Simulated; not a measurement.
# NH3 on Ti(0001), hcp start, 2x2 cell: work function, bands and core levels, part 2 of 4

Aim: how the adsorbate changes the work function, the valence spectrum and the core levels in NH3 on Ti(0001), hcp start, 2x2 cell.

DFT, PBE, plane-wave PAW, default files, scalar-relativistic.

So far: The structure; The clean face.

## Step 2: The clean face (continued)

Share of each shell in the spectrum's area (%), by photon energy:

| shell | 21.2 eV | 100 eV | 1486.7 eV | 8047.8 eV |
| --- | --- | --- | --- | --- |
| Ti 4s | 1.0 | 1.6 | 42.7 | 94.0 |
| Ti 4p* | 0.1 | 0.1 | 1.8 | 1.0 |
| Ti 3d | 98.9 | 98.3 | 55.5 | 5.0 |

Cross sections used, in Mb an electron:

| shell | 21.2 eV | 100 eV | 1486.7 eV | 8047.8 eV |
| --- | --- | --- | --- | --- |
| Ti 4s | 0.081 | 0.022 | 2.3e-4 | 4.7e-6 |
| Ti 4p* | 0.049 | 0.0093 | 5.3e-5 | 2.8e-7 |
| Ti 3d | 2.5 | 0.44 | 9.2e-5 | 7.8e-8 |

At the Fermi level the DOS is 8.18 states/eV a cell, and on the broadened curves Ti 3d holds 85 % of the total there.

## Step 3: Relaxation

System of this step: Ti16H3N. The cell holds 20 atoms: 3 H, 1 N and 16 Ti. Its edges and angles: a = 5.880 Å, b = 5.880 Å, c = 23.705 Å, α = 90.0°, β = 90.0°, γ = 60.0°. It derives from Ti. How the cell was made: adsorbate; added: NH3; site: hcp; coverage 0.25 monolayer; cell: 2x2; on one face. Regions: ad, 4 atoms (3 H and 1 N); L1, 4 atoms (4 Ti); L2, 4 atoms (4 Ti); L3, 4 atoms (4 Ti); rest, 4 atoms (4 Ti). Vacuum lies along c.

The cut or typed positions aren't at rest, and spectra shift with geometry, so the relaxation comes first. 8 atoms are held to stand for the bulk. A dipole correction cancels the field between unlike faces.

Contents of input.yaml:

```yaml
crystal:
  lattice:
    - [5.88, 0.0, 0.0]
    - [2.94, 5.0922293743, 0.0]
    - [0.0, 0.0, 23.705]
  atoms:
    - { symbol: H, position: [0.495376011, 0.333333333, 0.683611053] }
    - { symbol: H, position: [0.174509163, 0.492399224, 0.683611053] }
    - { symbol: H, position: [0.333561619, 0.174267443, 0.683611053] }
    - { symbol: "N", position: [0.334384553, 0.333333333, 0.667580679] }
    - { symbol: Ti, position: [0.0, 0.0, 0.610630669] }
    - { symbol: Ti, position: [0.5, 0.0, 0.610630669] }
    - { symbol: Ti, position: [0.0, 0.5, 0.610630669] }
    - { symbol: Ti, position: [0.5, 0.5, 0.610630669] }
    - { symbol: Ti, position: [0.833333333, 0.333333333, 0.512550095] }
    - { symbol: Ti, position: [0.333333333, 0.333333333, 0.512550095] }
    - { symbol: Ti, position: [0.833333333, 0.833333333, 0.512550095] }
    - { symbol: Ti, position: [0.333333333, 0.833333333, 0.512550095] }
    - { symbol: Ti, position: [0.0, 0.0, 0.414469521] }
    - { symbol: Ti, position: [0.5, 0.0, 0.414469521] }
    - { symbol: Ti, position: [0.0, 0.5, 0.414469521] }
    - { symbol: Ti, position: [0.5, 0.5, 0.414469521] }
    - { symbol: Ti, position: [0.833333333, 0.333333333, 0.316388947] }
    - { symbol: Ti, position: [0.333333333, 0.333333333, 0.316388947] }
    - { symbol: Ti, position: [0.833333333, 0.833333333, 0.316388947] }
    - { symbol: Ti, position: [0.333333333, 0.833333333, 0.316388947] }
kpoints:
  mp_grid: { grid: [6, 6, 1] }
scf:
  occupations: { method: fermi_dirac, width: 0.05 }
  n_extra_bands: 16
hamiltonian:
  xc: pbe
  pseudopotentials: { kind: paw }
output:
  forces: true
  write_potential: true
  volumetric_format: []
efield:
  axis: 3
  dipole_correction: true
relax:
  f_tol: 0.03
  max_steps: 45
  constraints: [{ sites: [12, 13, 14, 15, 16, 17, 18, 19] }]
```

Command:

```sh
$ dft run input.yaml --threads 8 --pin off --max-ram 20480MiB --backend cpu --events-out ev --progress --plain --runs-dir out
```

Numbers of over 12 decimals in the logs are rounded to 6 here.

The log of the run:

```text
[...]
Crystal: 20 atoms, lattice volume = 709.782 Å³
Basis set: ecut = 420 eV, 13819 PW (Γ), exchange–correlation on 80×80×320 points (8 copies of the dense FFT grid, shifted against one another)
Bands: 116, of which v1, the nominal top of the filled ones, is band 100 counted from 1 (99 counted from 0)
Symmetry: 1 space group operations
[...]
k-points: 20 of 36 (time reversal used)
[...]
SCF iter   1: F=—  HF=-40419.299343 eV  |F-HF|=—  |Δ(HF+E_count)|=         —  Δρ=1.04e-2  dr2=7.20e0  ethr=1.77e-3  p=0.209 e·Å  D=5.32e-2 V/Å  ΔV_dip=-1.26 eV  dr2_dipole=3.54e0  V_vac-E_F(+/−)=2.90/4.17 eV  ⟨swp⟩=9.3  Hψ=11300  notcnv=0
[...]
SCF iter   7: F=-40419.154251 eV  HF=-40419.154254 eV  |F-HF|=2.99e-6  |Δ(HF+E_count)|=   9.46e-6  Δρ=2.02e-5  dr2=6.77e-6  ethr=1.12e-8  p=0.168 e·Å  D=4.28e-2 V/Å  ΔV_dip=-1.02 eV  dr2_dipole=4.53e-7  V_vac-E_F(+/−)=3.46/4.48 eV  ⟨swp⟩=14.2  Hψ=22998  notcnv=0
SCF 1 converged in 7 iterations: F = -40419.154251 eV  dr2 = 6.77e-6
[...]
relax step   1: F+E_penalty+E_count = -40419.15425103 eV  Δ(F+E_penalty+E_count) = +0.000e0 eV  max|allowed force component| = 1.694e0 eV/Å  Δτ_max = 0.0000 Å  (7 SCF iters, dr2 threshold 2.25e-5 eV, accepted)
[...]
SCF iter   1: F=—  HF=-40420.522278 eV  |F-HF|=—  |Δ(HF+E_count)|=         —  Δρ=1.53e-2  dr2=7.59e0  ethr=3.10e-3  p=0.168 e·Å  D=4.28e-2 V/Å  ΔV_dip=-1.02 eV  dr2_dipole=4.60e-2  V_vac-E_F(+/−)=3.47/4.49 eV  ⟨swp⟩=5.8  Hψ=5391  notcnv=0
[...]
SCF iter   6: F=-40419.997563 eV  HF=-40419.997561 eV  |F-HF|=2.66e-6  |Δ(HF+E_count)|=   1.18e-5  Δρ=6.97e-5  dr2=4.60e-5  ethr=5.00e-8  p=0.221 e·Å  D=5.63e-2 V/Å  ΔV_dip=-1.34 eV  dr2_dipole=2.10e-7  V_vac-E_F(+/−)=3.15/4.49 eV  ⟨swp⟩=16.1  Hψ=25954  notcnv=0
SCF 2 converged in 6 iterations: F = -40419.997563 eV  dr2 = 4.60e-5
[...]
relax step   2: F+E_penalty+E_count = -40419.99756323 eV  Δ(F+E_penalty+E_count) = -8.433e-1 eV  max|allowed force component| = 1.128e0 eV/Å  Δτ_max = 0.1952 Å  (6 SCF iters, dr2 threshold 1.00e-4 eV, accepted)
[...]
SCF iter   6: F=-40420.340407 eV  HF=-40420.340425 eV  |F-HF|=1.81e-5  |Δ(HF+E_count)|=   4.99e-5  Δρ=4.78e-5  dr2=3.50e-5  ethr=3.98e-8  p=0.239 e·Å  D=6.10e-2 V/Å  ΔV_dip=-1.45 eV  dr2_dipole=3.23e-6  V_vac-E_F(+/−)=3.05/4.49 eV  ⟨swp⟩=15.2  Hψ=23807  notcnv=0
SCF 3 converged in 6 iterations: F = -40420.340407 eV  dr2 = 3.50e-5
[...]
relax step   3: F+E_penalty+E_count = -40420.34040694 eV  Δ(F+E_penalty+E_count) = -3.428e-1 eV  max|allowed force component| = 7.890e-1 eV/Å  Δτ_max = 0.1999 Å  (6 SCF iters, dr2 threshold 7.96e-5 eV, accepted)
[... from here on, the SCF cycles and remarks between the steps are left out ...]
relax step   4: F+E_penalty+E_count = -40420.44904779 eV  Δ(F+E_penalty+E_count) = -1.086e-1 eV  max|allowed force component| = 3.752e-1 eV/Å  Δτ_max = 0.2000 Å  (6 SCF iters, dr2 threshold 1.00e-4 eV, accepted)
relax step   5: F+E_penalty+E_count = -40420.50060379 eV  Δ(F+E_penalty+E_count) = -5.156e-2 eV  max|allowed force component| = 1.804e-1 eV/Å  Δτ_max = 0.2000 Å  (6 SCF iters, dr2 threshold 3.19e-5 eV, accepted)
relax step   6: F+E_penalty+E_count = -40420.51198811 eV  Δ(F+E_penalty+E_count) = -1.138e-2 eV  max|allowed force component| = 6.403e-2 eV/Å  Δτ_max = 0.2000 Å  (6 SCF iters, dr2 threshold 7.36e-6 eV, accepted)
relax step   7: F+E_penalty+E_count = -40420.51765290 eV  Δ(F+E_penalty+E_count) = -5.665e-3 eV  max|allowed force component| = 2.677e-1 eV/Å  Δτ_max = 0.1987 Å  (9 SCF iters, accepted)
relax step   8: F+E_penalty+E_count = -40420.52358297 eV  Δ(F+E_penalty+E_count) = -5.930e-3 eV  max|allowed force component| = 2.656e-1 eV/Å  Δτ_max = 0.0948 Å  (6 SCF iters, dr2 threshold 9.03e-6 eV, accepted)
relax step   9: F+E_penalty+E_count = -40420.54117073 eV  Δ(F+E_penalty+E_count) = -1.759e-2 eV  max|allowed force component| = 5.878e-2 eV/Å  Δτ_max = 0.1970 Å  (6 SCF iters, dr2 threshold 6.94e-5 eV, accepted)
relax step  10: F+E_penalty+E_count = -40420.55154290 eV  Δ(F+E_penalty+E_count) = -1.037e-2 eV  max|allowed force component| = 9.154e-2 eV/Å  Δτ_max = 0.1950 Å  (9 SCF iters, accepted)
relax step  11: F+E_penalty+E_count = -40420.55764872 eV  Δ(F+E_penalty+E_count) = -6.106e-3 eV  max|allowed force component| = 7.664e-2 eV/Å  Δτ_max = 0.1931 Å  (9 SCF iters, accepted)
relax step  12: F+E_penalty+E_count = -40420.56260541 eV  Δ(F+E_penalty+E_count) = -4.957e-3 eV  max|allowed force component| = 3.556e-2 eV/Å  Δτ_max = 0.1169 Å  (6 SCF iters, dr2 threshold 4.12e-6 eV, accepted)
relax step  13: F+E_penalty+E_count = -40420.56293200 eV  Δ(F+E_penalty+E_count) = -3.266e-4 eV  max|allowed force component| = 1.001e-1 eV/Å  Δτ_max = 0.1030 Å  (8 SCF iters, accepted)
relax step  14: F+E_penalty+E_count = -40420.56496938 eV  Δ(F+E_penalty+E_count) = -2.037e-3 eV  max|allowed force component| = 6.434e-2 eV/Å  Δτ_max = 0.0647 Å  (6 SCF iters, dr2 threshold 2.16e-6 eV, accepted)
relax step  15: F+E_penalty+E_count = -40420.56581389 eV  Δ(F+E_penalty+E_count) = -8.445e-4 eV  max|allowed force component| = 2.180e-2 eV/Å  Δτ_max = 0.0296 Å  (6 SCF iters, dr2 threshold 1.71e-6 eV, accepted)
relax step  16: F+E_penalty+E_count = -40420.56581402 eV  Δ(F+E_penalty+E_count) = -1.321e-7 eV  max|allowed force component| = 2.204e-2 eV/Å  Δτ_max = 0.0000 Å  (3 SCF iters, accepted)
relax step  17: F+E_penalty+E_count = -40420.56649745 eV  Δ(F+E_penalty+E_count) = -6.834e-4 eV  max|allowed force component| = 4.849e-2 eV/Å  Δτ_max = 0.0486 Å  (8 SCF iters, accepted)
relax step  18: F+E_penalty+E_count = -40420.56686894 eV  Δ(F+E_penalty+E_count) = -3.715e-4 eV  max|allowed force component| = 4.431e-2 eV/Å  Δτ_max = 0.0503 Å  (6 SCF iters, dr2 threshold 2.35e-6 eV, accepted)
relax step  19: F+E_penalty+E_count = -40420.56700924 eV  Δ(F+E_penalty+E_count) = -1.403e-4 eV  max|allowed force component| = 2.855e-2 eV/Å  Δτ_max = 0.0116 Å  (4 SCF iters, dr2 threshold 1.64e-6 eV, accepted)
[...]
SCF iter   3: F=-40420.567010 eV  HF=-40420.567010 eV  |F-HF|=3.55e-8  |Δ(HF+E_count)|=   1.15e-7  Δρ=1.61e-6  dr2=4.73e-8  ethr=5.00e-11  p=0.269 e·Å  D=6.85e-2 V/Å  ΔV_dip=-1.62 eV  dr2_dipole=5.68e-9  V_vac-E_F(+/−)=2.85/4.47 eV  ⟨swp⟩=9.8  Hψ=17637  notcnv=0
SCF 20 converged in 3 iterations: F = -40420.567010 eV  dr2 = 4.73e-8
relax step  20: F+E_penalty+E_count = -40420.56701036 eV  Δ(F+E_penalty+E_count) = -1.118e-6 eV  max|allowed force component| = 2.934e-2 eV/Å  Δτ_max = 0.0000 Å  (3 SCF iters, accepted)
NSCF: frozen V_eff on 20 k-points
[...]
SCF converged after 3 iterations
Free energy (F): -40420.567010 eV
[...]
Internal energy: -40420.313638 eV  (E = F + TS)
E sigma→0 (E₀):  -40420.440324 eV
Entropy (-TS):   -0.253372 eV (-12.669 meV/atom)
Fermi energy:    3.380478 eV
Dipole field:    D = 0.068412 V/Å  (p = 0.268345 e·Å, saw-weighted, corrected)
Work function:   Φ+ = 2.8511 eV   Φ− = 4.4727 eV
[...]
--- Forces (eV/Å), atoms counted from 1 ---
  atom   1  H      0.01880221     0.00399363     0.00710614
  atom   2  H     -0.00022576     0.00260496    -0.00496504
  atom   3  H      0.01093636     0.00902999    -0.00379502
  atom   4  N     -0.02933806    -0.01684924     0.00098081
  atom   5  Ti    -0.00063817    -0.00312489    -0.00219493
  atom   6  Ti     0.00166982     0.00196836     0.00183961
  atom   7  Ti    -0.00078025     0.00089127     0.00476092
  atom   8  Ti    -0.00032151    -0.00236318    -0.00151588
  atom   9  Ti     0.00128854     0.00011057    -0.00133873
  atom  10  Ti     0.00026372     0.00004409     0.00015373
  atom  11  Ti    -0.00188242     0.00055601     0.00000184
  atom  12  Ti    -0.00096611     0.00354628    -0.00082854
  atom  13  Ti     0.08029235    -0.04224709    -0.68601991
  atom  14  Ti     0.05948822     0.07765892    -0.58165219
  atom  15  Ti    -0.09934866     0.05842814    -0.52911442
  atom  16  Ti    -0.03799691    -0.09289936    -0.56958100
  atom  17  Ti     0.01048944    -0.02958131     0.60173745
  atom  18  Ti    -0.00771098     0.00253951     0.61022415
  atom  19  Ti     0.02862511     0.00577249     0.60337334
  atom  20  Ti    -0.03270107     0.01989775     0.55093285
  max |Σ_I F_I| component: 1.05e-4 eV/Å
--- Band table (eV; the first three rows and the last of 20) ---
  k-point 0: bands = [... 96 lower, 3.4702, 3.5770, 3.7378, 3.7761, 3.8314, 3.8782, 3.9575, 3.9983, ... 12 higher]
  k-point 1: bands = [... 96 lower, 3.4557, 3.5302, 3.5557, 3.6442, 3.6876, 3.7621, 3.8367, 3.8848, ... 12 higher]
  k-point 2: bands = [... 96 lower, 3.2142, 3.2934, 3.3659, 3.3995, 3.4222, 3.5158, 3.5506, 3.6207, ... 12 higher]
  k-point 19: bands = [... 96 lower, 2.9772, 3.0419, 3.0808, 3.0904, 3.2784, 3.3144, 3.4148, 3.4500, ... 12 higher]
--- Relaxed structure (20 steps of the walk, 20 accepted, 0 SCFs on fresh bases) ---
  F+E_penalty+E_count = -40420.56701036 eV   max|allowed force component| = 2.934e-2 eV/Å
  atoms:
    - { symbol: H, position: [0.616811, 0.330096, 0.708543] }
    - { symbol: H, position: [0.323610, 0.349919, 0.714106] }
    - { symbol: H, position: [0.598875, 0.058535, 0.707866] }
    - { symbol: N, position: [0.502850, 0.252603, 0.694258] }
    - { symbol: Ti, position: [0.026245, -0.012765, 0.605357] }
    - { symbol: Ti, position: [0.496681, -0.00113073, 0.610271] }
    - { symbol: Ti, position: [-0.030086, 0.515331, 0.607737] }
    - { symbol: Ti, position: [0.496094, 0.504098, 0.610899] }
    - { symbol: Ti, position: [0.827134, 0.329224, 0.515905] }
    - { symbol: Ti, position: [0.324951, 0.337478, 0.518808] }
    - { symbol: Ti, position: [0.828000, 0.842800, 0.515754] }
    - { symbol: Ti, position: [0.346473, 0.825938, 0.514195] }
    - { symbol: Ti, position: [0.0, 0.0, 0.414469521] }
    - { symbol: Ti, position: [0.5, 0.0, 0.414469521] }
    - { symbol: Ti, position: [2.7755575615628914e-17, 0.500000, 0.414469521] }
    - { symbol: Ti, position: [0.5, 0.500000, 0.414469521] }
    - { symbol: Ti, position: [0.833333, 0.333333, 0.316388947] }
    - { symbol: Ti, position: [0.333333333, 0.333333, 0.316388947] }
    - { symbol: Ti, position: [0.833333, 0.833333333, 0.316388947] }
    - { symbol: Ti, position: [0.333333, 0.833333333, 0.316388947] }
```

It took 6.5 min on 8 threads of Arm Neoverse V2, shared host; peak memory 3.5 GiB.

Step by step:

| step | energy less that of the first step (eV) | largest force component (eV/Å) |
| --- | --- | --- |
| 1 | 0.0000 | 1.6940 |
| 2 | -0.8433 | 1.1284 |
| 3 | -1.1862 | 0.7890 |
| 4 | -1.2948 | 0.3752 |
| 5 | -1.3464 | 0.1804 |
| 6 | -1.3577 | 0.0640 |
| 7 | -1.3634 | 0.2677 |
| 8 | -1.3693 | 0.2656 |
| 9 | -1.3869 | 0.0588 |
| 10 | -1.3973 | 0.0915 |
| 11 | -1.4034 | 0.0766 |
| 12 | -1.4084 | 0.0356 |
| 13 | -1.4087 | 0.1001 |
| 14 | -1.4107 | 0.0643 |
| 15 | -1.4116 | 0.0218 |
| 16 | -1.4116 | 0.0220 |
| 17 | -1.4122 | 0.0485 |
| 18 | -1.4126 | 0.0443 |
| 19 | -1.4128 | 0.0286 |
| 20 | -1.4128 | 0.0293 |

The atoms that moved most (Å):

| atom | dx | dy | dz | length |
| --- | --- | --- | --- | --- |
| H3 | 1.220 | -0.589 | 0.575 | 1.472 |
| H2 | 0.458 | -0.726 | 0.723 | 1.122 |
| N4 | 0.753 | -0.411 | 0.632 | 1.066 |
| H1 | 0.705 | -0.016 | 0.591 | 0.920 |
| Ti5 | 0.117 | -0.065 | -0.125 | 0.183 |
| Ti7 | -0.132 | 0.078 | -0.069 | 0.168 |
| Ti10 | -0.037 | 0.021 | 0.148 | 0.154 |
| Ti9 | -0.049 | -0.021 | 0.080 | 0.095 |

This step gave:

| Property | Result |
| --- | --- |
| free energy | -40420.5670 eV |
| energy at zero smearing | -40420.4403 eV |
| smearing term TS | 0.2534 eV |
| Fermi energy | 3.380 eV |
| symmetry operations | 1 |
| work function, upper face | 2.850 eV |
| work function, lower face | 4.473 eV |

The relaxation ends 71 meV an atom lower, with a largest force component of 0.029 eV/Å on the free atoms. Between step 2 and this run (20 atoms) the value for the work function, upper face moves from 4.41 eV to 2.85 eV (-35 %).

(Part 2 of 4 ends here.)

[Logs are printed without paths, hosts, clocks, repeated set-up lines and the standing remarks that a program may print on its own settings, such as how far it seeks lower states.]

[Hosts, paths, dates, database ids (printed as entryN), source tags and the programs' standing remarks are cut or masked in the printed files.]

[Maps of the electrostatic potential energy from the program leave out the sawtooth potential of an applied field or a dipole correction, so their vacuum need not be flat; work functions include it.]
